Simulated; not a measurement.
```json
{"subject": "The perfect Fe wire along [100], 9 atoms a period", "lattice_ang": [[12.46, 0.0, -0.0], [0.0, 12.46, -0.0], [-0.0, -0.0, 2.6549]], "atoms": [["Fe", 0.2693, 0.5, 0.0], ["Fe", 0.5, 0.2693, 0.0], ["Fe", 0.5, 0.5, 0.0], ["Fe", 0.5, 0.7307, 0.0], ["Fe", 0.7307, 0.5, 0.0], ["Fe", 0.3836, 0.3836, 0.5], ["Fe", 0.3836, 0.6164, 0.5], ["Fe", 0.6164, 0.3836, 0.5], ["Fe", 0.6164, 0.6164, 0.5]], "method": "DFT PBE, plane waves, PAW; relaxation of a wire's period; PAW set soft_1 (and 1 further level or step)", "program": "unnamed code", "settings_of_one_run": "cutoff 420 eV, 1×1×29 k-mesh, Fermi-Dirac occupations, smearing width 0.05 eV, collinear spin, PAW set soft 1, starting moments 2.4 2.4 2.4 2.4 2.4 2.4 2.4 2.4 2.4 μB", "cost": "2 runs, 5.6 min in all on 4 threads of Arm Neoverse V1, shared host (the runs of this entry)", "notes": "The run is spin-polarised, with a total moment of 25.42 μB a cell (absolute 26.23). Values taken over the cell’s volume include its vacuum. No search over magnetic orders was made; another may lie lower.", "results": {"cell_length_pbe": "2.655 Å", "absolute_moment_pbe": "26.2 μB", "ballistic_conductance_by_band_crossings_a_lower_bound_pbe": "6.5 G₀"}}
```

[Logs are printed without paths, hosts, clocks, repeated set-up lines and the standing remarks that a program may print on its own settings, such as how far it seeks lower states.]

[Hosts, paths, dates, database ids (printed as entryN), source tags and the programs' standing remarks are cut or masked in the printed files.]
